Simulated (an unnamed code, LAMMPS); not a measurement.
# An extra electron or hole in a frame of amorphous poly(p-phenylene) (as short chains C38H30) from 300 K (204 atoms), part 3 of 4

Aim: add and remove one electron in a frame of amorphous poly(p-phenylene) (as short chains C38H30) from 300 K (204 atoms), with atoms held and relaxed, and read trapping energy and localisation.

unnamed code; Kohn-Sham DFT, PBE+D3(BJ), PAW (set soft_2), plane waves.

The cell: 114 C and 90 H. The network of contacts between molecules at the start is that of the classical potential that made the cell. The Brillouin zone is sampled at Γ only, in a cell whose shortest periodic width is 13 Å.

So far. Step 3 (Relaxation): The relaxation converged after 19 steps, 9.13 eV below its start, with a largest force component of 0.048 eV/Å. Step 5 (An extra electron, atoms held): An extra electron, atoms held: the energy stands 3.52 eV above that of the reference, with a moment of 0.97 μB.

### Step 6. An extra electron, atoms relaxed

The atoms now respond to the charge; the energy gained comes from screening by the atoms, from trapping if the charge localises, and from any strain left in the reference.

File input.yaml:

```yaml
crystal:
  lattice:
    - [12.85967, 0.0, 0.0]
    - [0.0, 12.85967, 0.0]
    - [0.0, 0.0, 12.85967]
  atoms:
    [... the 204 atom lines of step 4 ...]
total_charge: -1
kpoints:
  mp_grid: { grid: [1, 1, 1] }
hamiltonian:
  xc: pbe
  dispersion: d3bj
scf:
  occupations: { method: fermi_dirac, width: 0.01 }
  lower_state_search: "off"
output:
  forces: true
magnetization:
  spin_polarized: true
  initial_magnetization: 1
relax:
  f_tol: 0.05
  max_steps: 90
```

Launch:

```console
dft run input.yaml --threads 4 --pin off --max-ram 8192MiB --backend cpu --events-out ev --progress --plain --runs-dir out
```

Numbers of over 12 decimals in the logs are rounded to 6 here.

Output:

```text
[...]
Crystal: 204 atoms, lattice volume = 2126.618 Å³
Basis set: ecut = 420 eV, 41755 PW (Γ), exchange–correlation on 180×180×180 points (8 copies of the dense FFT grid, shifted against one another)
Bands: 478, of which v1, the nominal top of the filled ones, is band 274 counted from 1 (273 counted from 0)
Symmetry: 1 space group operations
[...]
k-points: 1
[...]
Starting moments: Σ|m| = 1 μB on 204 of 204 sites
[...]
SCF iter   1: F=—  HF=-30160.256549 eV  |F-HF|=—  |Δ(HF+E_count)|=         —  Δρ=5.76e-2 (↑5.74e-2 ↓5.76e-2)  dr2=3.04e2  dr2_m=3.11e-2  M=1.000 μB ∫|m|=1.024 μB  β_m=1.00  ethr=3.10e-3  ⟨swp⟩=5.0  Hψ=3842  notcnv=0  defer=304
[...]
SCF iter  21: F=-30049.101718 eV  HF=-30049.101724 eV  |F-HF|=6.14e-6  |Δ(HF+E_count)|=   2.59e-7  Δρ=7.02e-6 (↑7.02e-6 ↓1.83e-6)  dr2=6.83e-6  dr2_m=2.26e-7  M=0.973 μB ∫|m|=1.111 μB  ethr=2.38e-9  ⟨swp⟩=1.0  Hψ=1601  notcnv=0
SCF 1 converged in 21 iterations: F = -30049.101718 eV  dr2 = 6.83e-6
[...]
relax step   1: F+E_penalty+E_count = -30049.10171790 eV  Δ(F+E_penalty+E_count) = +0.000e0 eV  max|allowed force component| = 4.571e-1 eV/Å  Δτ_max = 0.0000 Å  (21 SCF iters, dr2 threshold 6.25e-5 eV, accepted)
[...]
relax step   2: F+E_penalty+E_count = -30049.13101873 eV  Δ(F+E_penalty+E_count) = -2.930e-2 eV  max|allowed force component| = 3.326e-1 eV/Å  Δτ_max = 0.0564 Å  (16 SCF iters, dr2 threshold 1.31e-5 eV, accepted)
[...]
relax step   3: F+E_penalty+E_count = -30049.14859928 eV  Δ(F+E_penalty+E_count) = -1.758e-2 eV  max|allowed force component| = 8.198e-2 eV/Å  Δτ_max = 0.1212 Å  (12 SCF iters, dr2 threshold 6.91e-6 eV, accepted)
[...]
relax step   4: F+E_penalty+E_count = -30049.15264989 eV  Δ(F+E_penalty+E_count) = -4.051e-3 eV  max|allowed force component| = 7.459e-2 eV/Å  Δτ_max = 0.0527 Å  (17 SCF iters, accepted)
[...]
relax step   5: F+E_penalty+E_count = -30049.15578356 eV  Δ(F+E_penalty+E_count) = -3.134e-3 eV  max|allowed force component| = 3.085e-2 eV/Å  Δτ_max = 0.0181 Å  (11 SCF iters, accepted)
SCF converged after 11 iterations
Magnetization: 0.9558 μB (273.9779 up, 273.0221 down)
Absolute magnetization: 1.1138 μB (∫|ρ↑−ρ↓|, with the PAW one-centre terms)
[...]
Per-site moments (μB) at R_I (Å): [(-4.610966752372972e-5, 0.451726), (0.00240552, 0.577316), (-9.067897287944563e-5, 0.450347), (0.00065537, 0.449803), (0.00110949, 0.579405), [...]
Free energy (F): -30049.155784 eV
[...]
Internal energy: -30049.146029 eV  (E = F + TS)
E sigma→0 (E₀):  -30049.150906 eV
Entropy (-TS):   -0.009754 eV (-0.048 meV/atom)
Fermi energy:    3.491905 eV
[...]
--- Forces (eV/Å), atoms counted from 1 ---
  atom   1  C      0.00209370     0.00406242     0.00017027
  atom   2  C     -0.00221995    -0.00522586    -0.00384253
  atom   3  C      0.00018147     0.00472014     0.00701455
  atom   4  C     -0.00274729    -0.00651925    -0.00119196
  atom   5  C     -0.00083008     0.01566589     0.00451398
  atom   6  C      0.00234371    -0.00650413    -0.00158603
  atom   7  C      0.00721120     0.00248671     0.00244068
  atom   8  C     -0.00178534    -0.01566592    -0.00583750
  atom   9  C     -0.00111252     0.00848997     0.00252774
  atom  10  C     -0.00489846    -0.00685363    -0.00898100
  atom  11  C     -0.00270849     0.01356188     0.00812616
  atom  12  C      0.00692599    -0.00762658     0.00136535
  atom  13  C      0.00142235     0.00672743     0.00292918
  atom  14  C      0.00191784    -0.01550398    -0.01052567
[...]
atom 203  H      0.00318433    -0.00011312    -0.00246003
  atom 204  H      0.00128268    -0.00152087     0.00278871
  max |Σ_I F_I| component: 7.39e-5 eV/Å
--- Relaxed structure (5 steps of the walk, 5 accepted, 0 SCFs on fresh bases) ---
  F+E_penalty+E_count = -30049.15578356 eV   max|allowed force component| = 3.085e-2 eV/Å
  atoms:
    - { symbol: C, position: [0.352981, 0.256906, 0.265869] }
    - { symbol: C, position: [0.330696, 0.155217, 0.213661] }
    - { symbol: C, position: [0.238551, 0.100694, 0.234540] }
    - { symbol: C, position: [0.221004, 0.0028941, 0.191805] }
[...]
- { symbol: H, position: [0.425132, 0.578068, 0.191359] }
```

It took 6 min on 4 threads of Arm Neoverse V1, shared host; peak memory 5 GiB; 24 min of CPU time.

The relaxation converged after 5 steps, 0.0541 eV below its start, with a largest force component of 0.031 eV/Å.

An extra electron, atoms relaxed: the energy stands 3.46 eV above that of the reference, with a moment of 0.96 μB.

### Step 7. An extra electron, levels at the relaxed geometry

A single point at the new geometry gives levels and spin density.

File input.yaml:

```yaml
crystal:
  lattice:
    - [12.85967, 0.0, 0.0]
    - [0.0, 12.85967, 0.0]
    - [0.0, 0.0, 12.85967]
  atoms:
    - { symbol: C, position: [0.35298, 0.25691, 0.26587] }
    - { symbol: C, position: [0.3307, 0.15522, 0.21366] }
    - { symbol: C, position: [0.23855, 0.10069, 0.23454] }
    - { symbol: C, position: [0.221, 0.00289, 0.1918] }
    - { symbol: C, position: [0.29498, 0.9562, 0.12629] }
    - { symbol: C, position: [0.38604, 0.01208, 0.1036] }
    [... 192 atom lines left out ...]
    - { symbol: H, position: [0.57738, 0.38398, 0.34168] }
    - { symbol: H, position: [0.59678, 0.63543, 0.12161] }
    - { symbol: H, position: [0.78287, 0.65576, 0.16131] }
    - { symbol: H, position: [0.44099, 0.45093, 0.14257] }
    - { symbol: H, position: [0.41634, 0.46986, 0.27658] }
    - { symbol: H, position: [0.42513, 0.57807, 0.19136] }
total_charge: -1
kpoints:
  mp_grid: { grid: [1, 1, 1] }
hamiltonian:
  xc: pbe
  dispersion: d3bj
scf:
  occupations: { method: fermi_dirac, width: 0.01 }
  lower_state_search: "off"
output:
  forces: true
  stress: true
  populations: intrinsic
  dos:
    method: { smearing: { sigma: 0.15 } }
    de: 0.1
    projected: { site_lists: { C: [C], H: [H] } }
  eigenvalues: true
  write_density: true
  write_potential: true
  volumetric_format: npy
magnetization:
  spin_polarized: true
  initial_magnetization: 1
```

Output:

```text
[...]
Crystal: 204 atoms, lattice volume = 2126.618 Å³
Basis set: ecut = 420 eV, 41755 PW (Γ), exchange–correlation on 180×180×180 points (8 copies of the dense FFT grid, shifted against one another)
Bands: 478, of which v1, the nominal top of the filled ones, is band 274 counted from 1 (273 counted from 0)
Symmetry: 1 space group operations
[...]
k-points: 1
[...]
Starting moments: Σ|m| = 1 μB on 204 of 204 sites
[...]
SCF iter   1: F=—  HF=-30160.031282 eV  |F-HF|=—  |Δ(HF+E_count)|=         —  Δρ=5.76e-2 (↑5.74e-2 ↓5.76e-2)  dr2=3.03e2  dr2_m=3.32e-2  M=1.000 μB ∫|m|=1.026 μB  β_m=1.00  ethr=3.10e-3  ⟨swp⟩=5.0  Hψ=3846  notcnv=0  defer=300
[...]
SCF iter   2: F=—  HF=-30093.167837 eV  |F-HF|=—  |Δ(HF+E_count)|=         —  Δρ=3.75e-2 (↑3.75e-2 ↓3.75e-2)  dr2=1.22e2  dr2_m=1.26e-3  M=0.895 μB ∫|m|=0.993 μB  β_m=0.30  ethr=3.10e-3  ⟨swp⟩=2.0  Hψ=1654  notcnv=0  defer=398
[...]
SCF iter  12: F=—  HF=-30049.157688 eV  |F-HF|=—  |Δ(HF+E_count)|=   3.40e-4  Δρ=4.55e-4 (↑4.55e-4 ↓1.69e-4)  dr2=2.93e-2  dr2_m=1.14e-3  M=0.971 μB ∫|m|=1.084 μB  β_m=0.30  ethr=5.17e-6  ⟨swp⟩=3.0  Hψ=577  notcnv=0  defer=394
[...]
SCF iter  14: F=—  HF=-30049.155803 eV  |F-HF|=—  |Δ(HF+E_count)|=   2.27e-3  Δρ=1.90e-4 (↑1.90e-4 ↓1.03e-4)  dr2=4.59e-3  dr2_m=2.69e-4  M=0.934 μB ∫|m|=1.057 μB  β_m=0.14  ethr=5.17e-6  ⟨swp⟩=2.0  Hψ=1110  notcnv=0  defer=394
[...]
SCF iter  25: F=-30049.155770 eV  HF=-30049.155770 eV  |F-HF|=7.83e-9  |Δ(HF+E_count)|=   7.01e-9  Δρ=4.04e-7 (↑4.04e-7 ↓2.69e-7)  dr2=1.09e-8  dr2_m=1.69e-9  M=0.956 μB ∫|m|=1.114 μB  β_m=0.67  ethr=8.69e-12  ⟨swp⟩=5.0  Hψ=4161  notcnv=0
SCF iter  26: F=-30049.155770 eV  HF=-30049.155770 eV  |F-HF|=3.88e-9  |Δ(HF+E_count)|=   2.42e-9  Δρ=1.71e-7 (↑1.71e-7 ↓1.48e-7)  dr2=4.59e-9  dr2_m=2.94e-10  M=0.956 μB ∫|m|=1.114 μB  ethr=2.00e-12  ⟨swp⟩=5.0  Hψ=4125  notcnv=0
SCF 1 converged in 26 iterations: F = -30049.155770 eV  dr2 = 4.59e-9
[...]
SCF converged after 26 iterations
Magnetization: 0.9557 μB (273.9779 up, 273.0221 down)
Absolute magnetization: 1.1138 μB (∫|ρ↑−ρ↓|, with the PAW one-centre terms)
[...]
Per-site moments (μB) at R_I (Å): [(-4.574045950548761e-5, 0.451737), (0.00239416, 0.577314), (-8.973532536726904e-5, 0.450360), (0.000652173, 0.449795), (0.00110379, 0.579378), [...]
Free energy (F): -30049.155770 eV
[...]
Internal energy: -30049.146023 eV  (E = F + TS)
E sigma→0 (E₀):  -30049.150896 eV
Entropy (-TS):   -0.009747 eV (-0.048 meV/atom)
Fermi energy:    3.491914 eV
[...]
Σ components = -30049.155770   (vs F -30049.155770, Δ=0.00e0)
--- Forces (eV/Å), atoms counted from 1 ---
  atom   1  C      0.00332954     0.00232586    -0.00038002
  atom   2  C     -0.00542523    -0.00746710    -0.00302649
  atom   3  C      0.00189801     0.00678688     0.00632605
  atom   4  C     -0.00161948    -0.00332646     0.00155983
[...]
atom 204  H      0.00168170    -0.00290466     0.00282706
  max |Σ_I F_I| component: 8.61e-6 eV/Å
--- Stress (GPa, compression-positive) ---
        0.198262       0.250289       0.078029
        0.250287       0.080378       0.026899
        0.078028       0.026899      -0.133414
  P = ⅓ Tr σ = 0.0484 GPa (0.484 kbar)
--- Band table (eV) ---
[...]
--- intrinsic populations: 204 sites ---
  site symbol       q [e]    m [muB]
     0      C      4.5171    -0.0002
     1      C      3.9908     0.0066
     2      C      4.1895    -0.0004
[...]
203      H      0.8218     0.0002
  spilling = 0.000000 (of n_electrons = 547.000000)
```

Wall time 2.7 min (4 threads); peak memory 5.1 GiB.

An extra electron, levels at the relaxed geometry: the energy stands 3.46 eV above that of the reference, with a moment of 0.96 μB.

The levels nearest the highest filled one (over half full), pooled over k-points and spins:

```tsv
level less the highest filled one (eV)	occupation
-2.62	1
-2.43	1
-2.36	1
0	0.844
0.0365	0.124
0.0556	0.02
0.0629	0.01
0.081	0.002
```

Spin density in the bc plane at fractional x = 0.231, with atoms of C and H within 0.2 Å of it.

Ten even steps from '0' (-0.16 × 1e-2 e/Å³) to '9' (1.37 × 1e-2 e/Å³), each cell a mean:
```
1111111111111111111132113311011101111
1111121111112111111111112211111111111
1111111111123201111111111111111111111
0011111112111111111111111111111111111
1101111111111111111111111111111111111
1111111111111111111111111111111111111
1111111111111100111111111111111111111
1111111111110111111111111111111111111
1111111111000111111111111111111111111
1111111111001111111111111111111111111
1111111100001221111111111111111111101
1111111000012332111111111111111221101
1111111000149611011111011111111111111
1111111111135311011111111111111111111
1111111111111111111111110001111111111
1111111111111001111111111101111111111
1111111111111111111111111100111111111
1111110111111111111111111111111111111
2111000111111111111111111111111111112
1111101111111111111111111111111111111
1111111111111111111111111111111111111
1111111111111111111111111111111111111
1111111111111111121111233111111011111
1111111111111111121111233110111111111
```
Columns run along b (12.9 Å), rows up along c (12.9 Å). Atoms in or near the plane, at fractional coordinates: C at (0.10, 0.23), C at (0.00, 0.19), C at (0.54, 0.96), C at (0.42, 0.82), C at (0.52, 0.85), C at (0.14, 0.90), C at (0.04, 0.87), H at (0.40, 0.73), H at (0.58, 0.80), H at (0.86, 0.72), C at (0.87, 0.48), H at (0.94, 0.53).

### Step 8. Neutral at the geometry of the electron

The neutral cell at the new geometry gives the energy of that geometry without the charge.

File input.yaml:

```yaml
crystal:
  lattice:
    - [12.85967, 0.0, 0.0]
    - [0.0, 12.85967, 0.0]
    - [0.0, 0.0, 12.85967]
  atoms:
    [... the 204 atom lines of step 7 ...]
kpoints:
  mp_grid: { grid: [1, 1, 1] }
hamiltonian:
  xc: pbe
  dispersion: d3bj
scf:
  occupations: { method: fixed }
output:
  forces: true
  stress: true
  populations: intrinsic
  dos:
    method: { smearing: { sigma: 0.15 } }
    de: 0.1
    projected: { site_lists: { C: [C], H: [H] } }
  eigenvalues: true
```

Output:

```text
[...]
Crystal: 204 atoms, lattice volume = 2126.618 Å³
Basis set: ecut = 420 eV, 41755 PW (Γ), exchange–correlation on 180×180×180 points (8 copies of the dense FFT grid, shifted against one another)
Bands: 477, of which v1, the nominal top of the filled ones, is band 273 counted from 1 (272 counted from 0)
Symmetry: 1 space group operations
[...]
k-points: 1
[...]
SCF iter   1: F=—  HF=-30052.556357 eV  |F-HF|=—  |Δ(HF+E_count)|=         —  Δρ=3.28e-3  dr2=2.96e-1  ethr=1.77e-3  ⟨swp⟩=5.0  Hψ=1653  notcnv=0  defer=201
[...]
SCF iter   9: F=-30052.566056 eV  HF=-30052.566056 eV  |F-HF|=5.01e-8  |Δ(HF+E_count)|=   3.81e-8  Δρ=1.38e-6  dr2=6.96e-8  ethr=1.83e-11  ⟨swp⟩=18.0  Hψ=3821  notcnv=0
SCF 1 converged in 9 iterations: F = -30052.566056 eV  dr2 = 6.96e-8
[...]
SCF converged after 9 iterations
Free energy (F): -30052.566056 eV
[...]
Internal energy: -30052.566056 eV  (E = F + TS)
E sigma→0 (E₀):  -30052.566056 eV
Fermi energy:    0.821630 eV
[...]
--- Forces (eV/Å), atoms counted from 1 ---
  atom   1  C      0.00721471     0.00404977    -0.00374444
  atom   2  C     -0.00725289    -0.02484085    -0.00102108
  atom   3  C      0.01641815     0.02560003     0.00744854
  atom   4  C      0.02635401    -0.03993278    -0.02202391
  atom   5  C      0.00865515     0.11116920     0.03804265
  atom   6  C     -0.02762568    -0.04590015     0.00065248
  atom   7  C     -0.00129960     0.01998591     0.01987218
  atom   8  C     -0.00878702    -0.12242488    -0.04763760
  atom   9  C      0.04564579     0.04952209     0.02362592
  atom  10  C      0.03219093    -0.07733108    -0.01149743
  atom  11  C     -0.01071632     0.09687968     0.04069643
  atom  12  C     -0.01887242    -0.03991214    -0.04224302
  atom  13  C     -0.05747926     0.05922307     0.01894573
  atom  14  C      0.00873301    -0.09291230    -0.03348627
[...]
atom 203  H      0.00616724     0.00037429    -0.00299593
  atom 204  H      0.00389621    -0.00237566     0.00366659
  max |Σ_I F_I| component: 7.60e-5 eV/Å
--- Stress (GPa, compression-positive) ---
        0.148468       0.233218       0.069606
        0.233216       0.179954       0.073983
        0.069605       0.073983      -0.052026
  P = ⅓ Tr σ = 0.0921 GPa (0.921 kbar)
--- Band table (eV) ---
[...]
--- intrinsic populations: 204 sites ---
  site symbol       q [e]
     0      C      4.5156
     1      C      3.9842
     2      C      4.1870
[...]
203      H      0.8212
  spilling = 0.000000 (of n_electrons = 546.000000)
```

Run time: 46 s. Hardware: 4 threads; peak memory 2.9 GiB; 3 min of CPU time.

Neutral at the geometry of the electron: the energy stands 0.0544 eV above that of the reference.

### Step 9. An extra hole, atoms held

The electron count changes by one with the atoms held: a vertical process, on a uniform background, with spin and a narrow Fermi–Dirac smearing. Its energy against the neutral cell hangs on the program's zero of potential.

Edit input.yaml of step 8 so:

```diff
@@ -6,3 +6,4 @@
   atoms:
-    [... the 204 atom lines of step 7 ...]
+    [... the 204 atom lines of step 4 ...]
+total_charge: 1
 kpoints:
@@ -13,3 +14,4 @@
 scf:
-  occupations: { method: fixed }
+  occupations: { method: fermi_dirac, width: 0.01 }
+  lower_state_search: "off"
 output:
@@ -23 +25,7 @@
   eigenvalues: true
+  write_density: true
+  write_potential: true
+  volumetric_format: npy
+magnetization:
+  spin_polarized: true
+  initial_magnetization: 1
```

Output:

```text
[...]
Crystal: 204 atoms, lattice volume = 2126.618 Å³
Basis set: ecut = 420 eV, 41755 PW (Γ), exchange–correlation on 180×180×180 points (8 copies of the dense FFT grid, shifted against one another)
Bands: 477, of which v1, the nominal top of the filled ones, is band 273 counted from 1 (272 counted from 0)
Symmetry: 1 space group operations
[...]
k-points: 1
[...]
Starting moments: Σ|m| = 1 μB on 204 of 204 sites
[...]
SCF iter   1: F=—  HF=-30169.743468 eV  |F-HF|=—  |Δ(HF+E_count)|=         —  Δρ=5.85e-2 (↑5.83e-2 ↓5.85e-2)  dr2=3.15e2  dr2_m=2.78e-2  M=1.000 μB ∫|m|=1.029 μB  β_m=1.00  ethr=3.10e-3  ⟨swp⟩=5.0  Hψ=3853  notcnv=0  defer=300
[...]
SCF iter   9: F=—  HF=-30053.263583 eV  |F-HF|=—  |Δ(HF+E_count)|=   4.12e-2  Δρ=2.05e-3 (↑5.79e-4 ↓2.05e-3)  dr2=5.24e-1  dr2_m=1.53e-2  M=0.945 μB ∫|m|=1.089 μB  β_m=0.51  ethr=1.58e-4  ⟨swp⟩=4.0  Hψ=1113  notcnv=0  defer=397
[...]
SCF iter  21: F=-30053.265537 eV  HF=-30053.265537 eV  |F-HF|=1.56e-8  |Δ(HF+E_count)|=  3.20e-10  Δρ=4.62e-7 (↑2.64e-7 ↓4.62e-7)  dr2=1.90e-8  dr2_m=1.62e-9  M=0.992 μB ∫|m|=1.105 μB  β_m=0.55  ethr=5.30e-12  ⟨swp⟩=5.0  Hψ=4129  notcnv=0
SCF iter  22: F=-30053.265537 eV  HF=-30053.265537 eV  |F-HF|=8.91e-10  |Δ(HF+E_count)|=  4.95e-10  Δρ=1.61e-7 (↑1.12e-7 ↓1.61e-7)  dr2=1.38e-9  dr2_m=2.73e-10  M=0.992 μB ∫|m|=1.105 μB  ethr=3.49e-12  ⟨swp⟩=7.0  Hψ=4680  notcnv=0
SCF 1 converged in 22 iterations: F = -30053.265537 eV  dr2 = 1.38e-9
[...]
SCF converged after 22 iterations
Magnetization: 0.9921 μB (272.9961 up, 272.0039 down)
Absolute magnetization: 1.1047 μB (∫|ρ↑−ρ↓|, with the PAW one-centre terms)
[...]
Per-site moments (μB) at R_I (Å): [(1.5781566680443984e-5, 0.451549), (7.62001432589466e-6, 0.577151), (3.612600186844005e-5, 0.450301), (8.098493940924894e-8, 0.449800), (8.131333931942986e-6, 0.578865), [...]
Free energy (F): -30053.265537 eV
[...]
Internal energy: -30053.258215 eV  (E = F + TS)
E sigma→0 (E₀):  -30053.261876 eV
Entropy (-TS):   -0.007322 eV (-0.036 meV/atom)
Fermi energy:    0.534420 eV
[...]
Σ components = -30053.265537   (vs F -30053.265537, Δ=0.00e0)
--- Forces (eV/Å), atoms counted from 1 ---
  atom   1  C     -0.01078043    -0.00222925     0.00312878
  atom   2  C      0.01312750     0.01124221     0.01295501
  atom   3  C     -0.00614529    -0.00531496    -0.01911968
  atom   4  C     -0.00430379     0.00221672    -0.00309779
[...]
atom 204  H      0.00357475     0.00362559    -0.00852357
  max |Σ_I F_I| component: 5.85e-6 eV/Å
--- Stress (GPa, compression-positive) ---
        0.663510       0.144791       0.060380
        0.144789       0.403851       0.116295
        0.060379       0.116295       0.139120
  P = ⅓ Tr σ = 0.4022 GPa (4.022 kbar)
--- Band table (eV) ---
[...]
--- intrinsic populations: 204 sites ---
  site symbol       q [e]    m [muB]
     0      C      4.5135     0.0000
     1      C      3.9834     0.0000
     2      C      4.1875     0.0001
[...]
203      H      0.8195     0.0001
  spilling = 0.000000 (of n_electrons = 545.000000)
```

Run time: 2.4 min. Hardware: 4 threads; peak memory 5.1 GiB; 9.7 min of CPU time.

An extra hole, atoms held: the energy stands 0.645 eV below that of the reference, with a moment of 0.99 μB.

The levels nearest the highest filled one (over half full), pooled over k-points and spins:

```tsv
level less the highest filled one (eV)	occupation
-0.0728	1
-0.0625	1
-0.0347	0.996
0	0.889
0.0413	0.115
2.66	0
2.72	0
2.82	0
```

[end of part 3 of 4]

[Logs are printed without paths, hosts, clocks, repeated set-up lines and the standing remarks that a program may print on its own settings, such as how far it seeks lower states.]

[Hosts, paths, dates, database ids (printed as entryN), source tags and the programs' standing remarks are cut or masked in the printed files.]
